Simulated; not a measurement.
# Simulated STM of Fe monolayer on Ni(111), started antiferromagnetic

What would an STM show on Fe monolayer on Ni(111), started antiferromagnetic at several biases?

Method: plane-wave DFT, PBE, built-in PAW, in the first sound run; inputs show where later runs differ.

Most raw output is cut from this account.

In doubt: warnings of the run leave room for a lower electronic state, so energies may not be the lowest and differences between runs may mislead.

### Step 1. The structure

The cell holds 10 atoms: 8 Ni and 2 Fe. Its edges and angles: a = 4.978 Å, b = 2.489 Å, c = 25.129 Å, α = 90.0°, β = 90.0°, γ = 60.0°. Vacuum lies along c.

### Step 2. Relaxing the slab

The structure is relaxed first, because levels and dipoles at a surface follow the positions of the outer atoms.

File input.yaml:

```yaml
crystal:
  lattice:
    - [4.9780317396, 0.0, 0.0]
    - [1.2445079349, 2.1555509736, 0.0]
    - [0.0, 0.0, 25.1290917902]
  atoms:
    - { symbol: Ni, position: [0.33333333, 0.66666667, 0.3382533707], spin: 0.7 }
    - { symbol: Ni, position: [0.83333333, 0.66666667, 0.3382533707], spin: 0.7 }
    - { symbol: Ni, position: [0.0, 0.0, 0.4191266853], spin: 0.7 }
    - { symbol: Ni, position: [0.5, 0.0, 0.4191266853], spin: 0.7 }
    - { symbol: Ni, position: [0.16666667, 0.33333333, 0.5], spin: 0.7 }
    - { symbol: Ni, position: [0.66666667, 0.33333333, 0.5], spin: 0.7 }
    - { symbol: Ni, position: [0.33333333, 0.66666667, 0.5808733147], spin: 0.7 }
    - { symbol: Ni, position: [0.83333333, 0.66666667, 0.5808733147], spin: 0.7 }
    - { symbol: Fe, position: [0.0, 0.0, 0.6617466293], spin: 3.0 }
    - { symbol: Fe, position: [0.5, 0.0, 0.6617466293], spin: -3.0 }
magnetization:
  spin_polarized: true
kpoints:
  mp_grid: { grid: [7, 13, 1] }
hamiltonian:
  xc: pbe
scf:
  occupations: { method: fermi_dirac, width: 0.1 }
  convergence: { dr2_threshold: 1.0e-08 }
efield:
  axis: 3
  dipole_correction: true
  ramp_position: 0.97
  ramp_width: 0.06
relax:
  f_tol: 0.015
  max_steps: 90
  constraints: [{ sites: [0, 1, 2, 3] }]
output:
  write_potential: true
  write_density: true
  volumetric_format: npy
```

On the command line:

```
$ dft run input.yaml --threads 4 --pin off --max-ram 12288MiB --backend cpu --events-out ev --progress --plain --runs-dir out
```

It took 13 min on 4 threads of Arm Neoverse V1, shared host; peak memory 2.4 GiB; 51 min of CPU time.

Relaxation path:

```csv
step,energy less that of the first step (eV),largest force component (eV/Å)
1,0.0000,0.1910
2,-0.0026,0.1233
3,-0.0045,0.0124
4,-0.0045,0.0043
5,-0.0045,0.0015
```

The atoms that moved most (Å):

```csv
atom,dx,dy,dz,length
Ni7,-0.010,0.007,0.023,0.026
Fe10,-0.008,0.006,0.016,0.019
Ni8,-0.008,0.006,0.015,0.018
Fe9,-0.007,0.005,-0.007,0.011
Ni6,-0.001,0.002,-0.008,0.008
```

This step gave:

| Property | Result |
| --- | --- |
| energy at zero smearing | -55675.4800 eV |
| total moment | 4.540 μB |
| work function, upper face | 4.978 eV |
| work function, lower face | 5.065 eV |
| dipole along the normal | 0.005141 e·Å |
| step between the vacuum levels | -0.08670 eV |

Site moment by atom:

```
atom  site moment (μB)
 Ni1              0.72
 Ni2              0.72
 Ni3              0.71
 Ni4              0.70
 Ni5              0.63
 Ni6              0.58
 Ni7              0.25
 Ni8              0.43
 Fe9              2.43
Fe10             -2.36
```

The relaxation took 5 steps and lowered the energy by 0.0045 eV; the largest force on the free atoms ends at 0.0015 eV/Å.

The work function of the upper face is 4.98 eV.

### Step 3. Images and spectra

This step: plane-wave DFT, PBE, built-in PAW; Tersoff-Hamann images.

In the Tersoff-Hamann model the current follows the density of the states between the Fermi level and the bias, at the tip's place. That density is a faint tail, so the mesh is dense, empty bands are added and converged tightly, and narrow windows give the spectrum.

File input.yaml:

```yaml
crystal:
  lattice:
    - [4.9780317395, 0.0, 0.0]
    - [1.2445079349, 2.1555509736, 0.0]
    - [0.0, 0.0, 25.1290917902]
  atoms:
    - { symbol: Ni, position: [0.33333333, 0.66666667, 0.3382533707], spin: 0.7 }
    - { symbol: Ni, position: [0.83333333, 0.66666667, 0.3382533707], spin: 0.7 }
    - { symbol: Ni, position: [0.0, 0.0, 0.4191266853], spin: 0.7 }
    - { symbol: Ni, position: [0.5, 0.0, 0.4191266853], spin: 0.7 }
    - { symbol: Ni, position: [0.1666465983, 0.3335981841, 0.4998806899], spin: 0.7 }
    - { symbol: Ni, position: [0.6662668512, 0.3341216844, 0.4996798479], spin: 0.7 }
    - { symbol: Ni, position: [0.3304504801, 0.6698377775, 0.5817695616], spin: 0.7 }
    - { symbol: Ni, position: [0.8309555732, 0.6693775587, 0.5814577912], spin: 0.7 }
    - { symbol: Fe, position: [-0.0020113992, 0.0021294158, 0.6614647527], spin: 3.0 }
    - { symbol: Fe, position: [0.4976988166, 0.0027600929, 0.6623885927], spin: -3.0 }
magnetization:
  spin_polarized: true
kpoints:
  mp_grid: { grid: [18, 30, 1] }
hamiltonian:
  xc: pbe
scf:
  occupations: { method: fermi_dirac, width: 0.05 }
  convergence: { dr2_threshold: 1.0e-09 }
  n_extra_bands: 22
efield:
  axis: 3
  dipole_correction: true
  ramp_position: 0.97
  ramp_width: 0.06
output:
  band_densities:
    - { e_range: [-0.2, 0] }
    - { e_range: [-0.7, 0] }
    - { e_range: [-1.5, 0] }
    - { e_range: [0, 0.2] }
    - { e_range: [0, 0.7] }
    - { e_range: [0, 1.5] }
    - { e_range: [-2.0, -1.8] }
    - { e_range: [-1.8, -1.6] }
    - { e_range: [-1.6, -1.4] }
    - { e_range: [-1.4, -1.2] }
    - { e_range: [-1.2, -1.0] }
    - { e_range: [-1.0, -0.8] }
    - { e_range: [-0.8, -0.6] }
    - { e_range: [-0.6, -0.4] }
    - { e_range: [-0.4, -0.2] }
    - { e_range: [0.2, 0.4] }
    - { e_range: [0.4, 0.6] }
    - { e_range: [0.6, 0.8] }
    - { e_range: [0.8, 1.0] }
    - { e_range: [1.0, 1.2] }
    - { e_range: [1.2, 1.4] }
    - { e_range: [1.4, 1.6] }
    - { e_range: [1.6, 1.8] }
    - { e_range: [1.8, 2.0] }
  band_residual_tolerance: 0.0001
  dos: { projected: true, e_range: [-5, 4] }
  write_potential: true
  write_density: true
  volumetric_format: npy
```

Wall time 29 min (4 threads); peak memory 8.8 GiB; 1.9 h of CPU time.

Numbers from this step:

| Quantity | Value |
| --- | --- |
| energy at zero smearing | -55675.4751 eV |
| total moment | 4.840 μB |
| work function, upper face | 4.979 eV |
| work function, lower face | 5.056 eV |
| dipole along the normal | 0.004563 e·Å |
| decay constant at -0.2 V | 1.180 Å⁻¹ |
| decay constant at -0.7 V | 1.208 Å⁻¹ |
| decay constant at -1.5 V | 1.247 Å⁻¹ |
| decay constant at +0.2 V | 1.136 Å⁻¹ |
| decay constant at +0.7 V | 1.133 Å⁻¹ |
| decay constant at +1.5 V | 1.073 Å⁻¹ |
| step between the vacuum levels | -0.07695 eV |

Tip height over the top atom over a1 and a2. Constant current at the density 3.444e-05 e/Å^3, sample bias +0.7 V.

Ten even steps from '0' (3.982 Å) to '9' (4.019 Å):
```
011346899997642100
011346789998642100
011345789987643110
012345789987643210
112345788887643211
112345778887543211
112345778877543211
112356778876542211
122456788876542111
122456788876432111
122457788876432111
112457888876432100
112457899876432100
012457899986431100
012457899987532100
012357899987532100
012357899987542100
012356899997642100
```
Columns: a1 from 0 to 0.944; rows upwards: a2 from 0 to 0.944.

Tip height over the top atom over a1 and a2. Constant current at the density 3.525e-05 e/Å^3, sample bias +0.7 V, tip polarisation 0.4 along the up spin.

Ten even steps from '_' (3.93 Å) to '@' (4.06 Å):
```
____..--++**%%@@@@@@@@%%##++--::____
____..--++**%%@@@@@@@@%%##++--::..__
____..--==**%%@@@@@@@@%%##++==::..__
____..--==**##@@@@@@@@%%##++==::..__
____..--==**##@@@@@@@@%%##++==::..__
____..--++**##%%@@@@@@%%##++==::..__
____::--++**##%%@@@@@@%%##++==::..__
____::--++**##%%@@@@@@%%##++--::..__
__..::--++**%%@@@@@@@@%%**++--::..__
__..::--++**%%@@@@@@@@%%**++--::..__
__..::--++**%%@@@@@@@@%%**++--::..__
____::--++**%%@@@@@@@@%%**++--::____
____::--++**%%@@@@@@@@%%**++--::____
____::--++**%%@@@@@@@@%%**++--::____
____::--++**%%@@@@@@@@%%**++--::____
____..--++**%%@@@@@@@@%%##++--::____
____..--++**%%@@@@@@@@%%##++--::____
____..--++**%%@@@@@@@@%%##++--::____
```
Columns: a1 from 0 to 0.944; rows upwards: a2 from 0 to 0.944.

Tip height over the top atom over a1 and a2. Constant current at the density 2.134e-03 e/Å^3, sample bias +1.5 V.

Values in Å, 12 rows by 16 columns, each cell a mean:
```
2.521 2.519 2.508 2.496 2.490 2.497 2.513 2.530 2.538 2.534 2.520 2.500 2.487 2.488 2.499 2.513
2.517 2.517 2.509 2.497 2.489 2.492 2.506 2.522 2.532 2.531 2.520 2.503 2.490 2.486 2.494 2.507
2.508 2.511 2.506 2.497 2.489 2.488 2.496 2.509 2.520 2.522 2.516 2.503 2.490 2.484 2.489 2.499
2.500 2.504 2.501 2.495 2.489 2.486 2.491 2.499 2.509 2.512 2.508 2.499 2.489 2.484 2.486 2.493
2.492 2.494 2.494 2.491 2.489 2.488 2.490 2.493 2.497 2.498 2.496 2.492 2.487 2.484 2.485 2.488
2.488 2.488 2.488 2.488 2.489 2.491 2.493 2.493 2.491 2.489 2.487 2.485 2.484 2.485 2.487 2.489
2.490 2.486 2.483 2.484 2.490 2.497 2.502 2.501 2.494 2.485 2.478 2.477 2.480 2.487 2.492 2.493
2.496 2.488 2.482 2.483 2.491 2.501 2.510 2.510 2.502 2.489 2.478 2.473 2.478 2.488 2.496 2.500
2.505 2.496 2.486 2.483 2.491 2.506 2.518 2.523 2.516 2.500 2.483 2.474 2.477 2.489 2.502 2.508
2.513 2.503 2.491 2.485 2.492 2.507 2.523 2.531 2.526 2.511 2.492 2.478 2.477 2.489 2.504 2.514
2.520 2.512 2.499 2.490 2.491 2.506 2.523 2.536 2.536 2.524 2.504 2.486 2.481 2.490 2.505 2.517
2.522 2.517 2.504 2.493 2.491 2.502 2.521 2.536 2.540 2.531 2.513 2.494 2.484 2.489 2.503 2.517
```
Columns: a1 from 0 to 0.944; rows upwards: a2 from 0 to 0.944.

Tip height over the top atom over a1 and a2. Constant current at the density 1.026e-03 e/Å^3, sample bias -0.7 V.

Ten even steps from '_' (2.475 Å) to '@' (2.523 Å):
```
..__....::--++**%%@@@@@@@@%%##++--::
..__....::--++**%%@@@@@@@@%%##++--::
..__....::--++**##%%@@@@@@%%##++--::
..__....::--++**##%%@@@@@@%%##++--::
..____..::--++**##%%@@@@@@%%##++--::
..____..::--++**##%%@@@@@@%%##++==::
..____..::--++**##%%@@@@@@%%##++==::
..____..::--++**##%%%%@@%%%%##++==::
..____..::--++**##%%%%%%%%%%##++==::
..______::--++**##%%%%%%%%##**++--::
..______..--++**##%%%%%%%%##**++--::
..______..--++**##%%%%%%%%##**++--::
..______..--++**##%%%%%%%%##**++--::
..______..--++**##%%@@%%%%##**++--::
..____..::--++**%%%%@@@@%%##**++--::
..____..::--++**%%%%@@@@%%##**++--::
..____..::--++**%%@@@@@@@@%%**++--::
..__....::--++**%%@@@@@@@@%%**++--::
```
Columns: a1 from 0 to 0.944; rows upwards: a2 from 0 to 0.944.

Density over a1 and a2. Constant height 4 Å over the top atom, sample bias -1.5 V.

Ten even steps from '_' (5.86 × 1e-5 e/Å³) to '@' (6.00 × 1e-5 e/Å³):
```
..__....::--++**%%%%@@@@@@%%##++==::
........::--++**%%@@@@@@@@%%**++==::
........::--++**%%@@@@@@%%##**++--::
........::--++**%%@@@@@@@@##**==--::
..__....::--++**%%@@@@@@@@##**==--..
______..::--++**%%@@@@@@@@%%**==::..
______..::--++**%%@@@@@@@@%%**==::..
______..::--++**%%@@@@@@@@%%**==::..
______..::--++**##@@@@@@@@%%##++--..
________::--++**##@@@@@@@@%%##++--..
________::--++**##@@@@@@@@%%##++--..
________::--++**%%@@@@@@@@%%##**--::
..______::--++**%%@@@@@@@@%%%%**==::
..____..::--++**%%@@@@@@@@%%%%**==::
..____..::--++**%%@@@@@@@@%%%%**==::
........::--++**%%@@@@@@@@%%##**==::
........::--++**%%%%@@@@@@%%##**==::
........::--++**%%%%@@@@@@%%##**==::
```
Columns: a1 from 0 to 0.944; rows upwards: a2 from 0 to 0.944.

Local density of states 4 A over the top atom against energy, zero at the Fermi level; values in e/(Å³ eV):

```
energy (eV)  mean over the cell  over the first top atom  over the second top atom  over Fe (atom 9)  over Ni (atom 7)
      -1.90              9.2e-6                   9.1e-6                    9.0e-6            9.1e-6            9.6e-6
      -1.70              9.7e-6                   9.7e-6                    9.4e-6            9.7e-6            9.7e-6
      -1.50              1.9e-5                   1.9e-5                    1.8e-5            1.9e-5            1.9e-5
      -1.30              1.9e-5                   2.0e-5                    1.7e-5            2.0e-5            1.7e-5
      -1.10              4.6e-5                   4.6e-5                    4.6e-5            4.6e-5            4.6e-5
      -0.90              4.9e-5                   4.9e-5                    5.0e-5            4.9e-5            5.1e-5
      -0.70              5.6e-5                   5.4e-5                    5.9e-5            5.4e-5            5.7e-5
      -0.50              3.7e-5                   3.7e-5                    3.6e-5            3.7e-5            3.6e-5
      -0.30              4.6e-5                   4.5e-5                    4.6e-5            4.5e-5            4.5e-5
      -0.10              3.4e-5                   3.2e-5                    3.5e-5            3.2e-5            3.4e-5
       0.10              4.0e-5                   3.6e-5                    4.4e-5            3.6e-5            4.2e-5
       0.30              4.2e-5                   3.8e-5                    4.6e-5            3.8e-5            4.3e-5
       0.50              5.9e-5                   5.9e-5                    5.9e-5            5.9e-5            5.9e-5
       0.70              6.7e-5                   7.3e-5                    6.2e-5            7.3e-5            6.4e-5
       0.90              6.1e-5                   6.1e-5                    6.2e-5            6.1e-5            6.1e-5
       1.10              4.4e-5                   4.7e-5                    4.2e-5            4.7e-5            4.3e-5
       1.30              7.6e-5                   7.5e-5                    7.8e-5            7.5e-5            7.7e-5
       1.50              1.2e-4                   1.2e-4                    1.2e-4            1.2e-4            1.2e-4
       1.70              1.4e-4                   1.4e-4                    1.4e-4            1.4e-4            1.4e-4
       1.90              1.3e-4                   1.3e-4                    1.3e-4            1.3e-4            1.3e-4
```

Spin polarisation of the vacuum states at 4 A against energy, zero at the Fermi level:

```
energy (eV)  mean over the cell  over the first top atom  over the second top atom  over Fe (atom 9)  over Ni (atom 7)
      -1.90               0.281                    0.484                    0.0936             0.484             0.207
      -1.70             -0.0347                    0.145                    -0.221             0.145            0.0306
      -1.50            -0.00850                    0.214                    -0.246             0.214            -0.125
      -1.30               0.311                    0.602                   -0.0427             0.602             0.119
      -1.10              0.0280                    0.384                    -0.328             0.384            -0.168
      -0.90              -0.112                    0.177                    -0.396             0.177            -0.280
      -0.70              -0.149                   0.0801                    -0.359            0.0801            -0.237
      -0.50             0.00234                    0.233                    -0.235             0.233           -0.0717
      -0.30              -0.185                  -0.0106                    -0.364           -0.0106            -0.215
      -0.10              0.0465                    0.112                   -0.0177             0.112            0.0494
       0.10              0.0737                   0.0854                    0.0656            0.0854             0.107
       0.30               0.296                   0.0660                     0.488            0.0660             0.425
       0.50             -0.0559                   -0.402                     0.289            -0.402             0.115
       0.70              -0.106                   -0.425                     0.269            -0.425            0.0992
       0.90             -0.0155                   -0.371                     0.330            -0.371             0.176
       1.10              -0.101                   -0.287                     0.103            -0.287            0.0339
       1.30               0.116                   0.0554                     0.174            0.0554             0.164
       1.50             -0.0662                  -0.0984                   -0.0358           -0.0984           -0.0281
       1.70               0.134                    0.102                     0.164             0.102             0.159
       1.90              -0.115                   -0.143                   -0.0884            -0.143           -0.0890
```

States from 0 to 0.7 eV. The planar mean of the window's density by height over the top atom:

```
height over the top atom (Å)  planar mean of the window's density (e/Å³)
                        1.50                                     0.00870
                        1.75                                     0.00511
                        2.00                                     0.00294
                        2.25                                     0.00169
                        2.50                                      9.8e-4
                        2.75                                      5.6e-4
                        3.00                                      3.2e-4
                        3.25                                      1.9e-4
                        3.50                                      1.1e-4
                        3.75                                      6.1e-5
                        4.00                                      3.4e-5
                        4.25                                      2.0e-5
                        4.50                                      1.1e-5
                        4.75                                      6.2e-6
                        5.00                                      3.5e-6
                        5.25                                      2.0e-6
                        5.50                                      1.1e-6
                        5.75                                      6.1e-7
                        6.00                                      3.4e-7
                        6.25                                      1.9e-7
                        6.50                                      1.1e-7
                        6.75                                      6.1e-8
```

Projected DOS per atom over height of the atomic layer and energy from the Fermi level. Layers: Ni2 Ni2 Ni2 Ni2 Fe2 from below.

Ten even steps from '_' (0.09 states/eV) to '@' (3.55 states/eV), each cell a mean:
```
__________
__________
__________
__________
__________
________..
________--
________==
........##
++++==--==
==--======
@@%%@@##--
%%****##--
@@**####==
%%****##++
********++
====++==++
--====--==
::==--====
::==------
..::::::::
__......__
```
Columns: height of the atomic layer (Å) from 8.5 to 16.6; rows upwards: energy from the Fermi level (eV) from -4.97 to 3.92.

Site moment by atom:

| atom | site moment (μB) |
| --- | --- |
| Ni1 | 0.73 |
| Ni2 | 0.73 |
| Ni3 | 0.73 |
| Ni4 | 0.73 |
| Ni5 | 0.66 |
| Ni6 | 0.61 |
| Ni7 | 0.33 |
| Ni8 | 0.48 |
| Fe9 | 2.46 |
| Fe10 | -2.34 |

Spin density in the ca plane at fractional y = 0.000, with atoms of Ni and Fe within 0.2 Å of it.

Values in e/Å³, 7 rows by 16 columns, each cell a mean:
```
 0.0  0.0  0.2  0.3  0.0  0.0  0.0  0.0  0.5  1.2  0.0  0.0  0.0  0.0  0.0  0.0
 0.0  0.0  0.0  0.0  0.0  0.0  0.0  0.0  0.0  0.0  0.0  0.0  0.0  0.0  0.0  0.0
 0.0  0.0  0.1  0.2  0.0  0.0  0.0  0.0 -0.3 -0.6  0.0  0.0  0.0  0.0  0.0  0.0
 0.0  0.0  0.5  0.8  0.0  0.0  0.0  0.0 -0.9 -2.4 -0.1  0.0  0.0  0.0  0.0  0.0
 0.0  0.0  0.0  0.0  0.0  0.0  0.0  0.0 -0.1 -0.2  0.0  0.0  0.0  0.0  0.0  0.0
 0.0  0.0  0.0  0.0  0.0  0.0  0.0  0.0  0.0  0.1  0.0  0.0  0.0  0.0  0.0  0.0
 0.0  0.0  0.4  0.6  0.0  0.0  0.0  0.0  0.8  2.0  0.1  0.0  0.0  0.0  0.0  0.0
```
Columns run along c (16.0 Å, from fractional 0.30 to 0.94 of the cell), rows up along a (5.0 Å). Atoms in or near the plane, at fractional coordinates: Ni at (0.42, 0.00), Ni at (0.42, 0.50), Fe at (0.66, 0.00), Fe at (0.66, 0.50).

Band density in the ca plane at fractional y = 0.000, with atoms of Ni and Fe within 0.2 Å of it.

Ten steps, logarithmic in the rise over the least value, from '0' (0.00 × 1e-1 Å⁻³) to '9' (7.72 × 1e-1 Å⁻³), each cell a mean:
```
00000037862000000000001477520000000000000000
11110013431011110011101234310000000000000000
12221001100013210013210111110000000000000000
12321001110012210023210122210000000000000000
11110013431011110011101245321000000000000000
00000037972000000000001478621000000000000000
00000038973000000000001489731000000000000000
01110025652001100011101367521000000000000000
11221012220012210013210133210000000000000000
11221000000013210123310111110000000000000000
11221012210012210112210122210000000000000000
01100025652001100001101356420000000000000000
00000038973000000000001488620000000000000000
```
Columns run along c (16.0 Å, from fractional 0.30 to 0.94 of the cell), rows up along a (5.0 Å). Atoms in or near the plane, at fractional coordinates: Ni at (0.42, 0.00), Ni at (0.42, 0.50), Fe at (0.66, 0.00), Fe at (0.66, 0.50).

(Part 1 of 2 ends here.)

[Logs are printed without paths, hosts, clocks, repeated set-up lines and the standing remarks that a program may print on its own settings, such as how far it seeks lower states.]

[Hosts, paths, dates, database ids (printed as entryN), source tags and the programs' standing remarks are cut or masked in the printed files.]
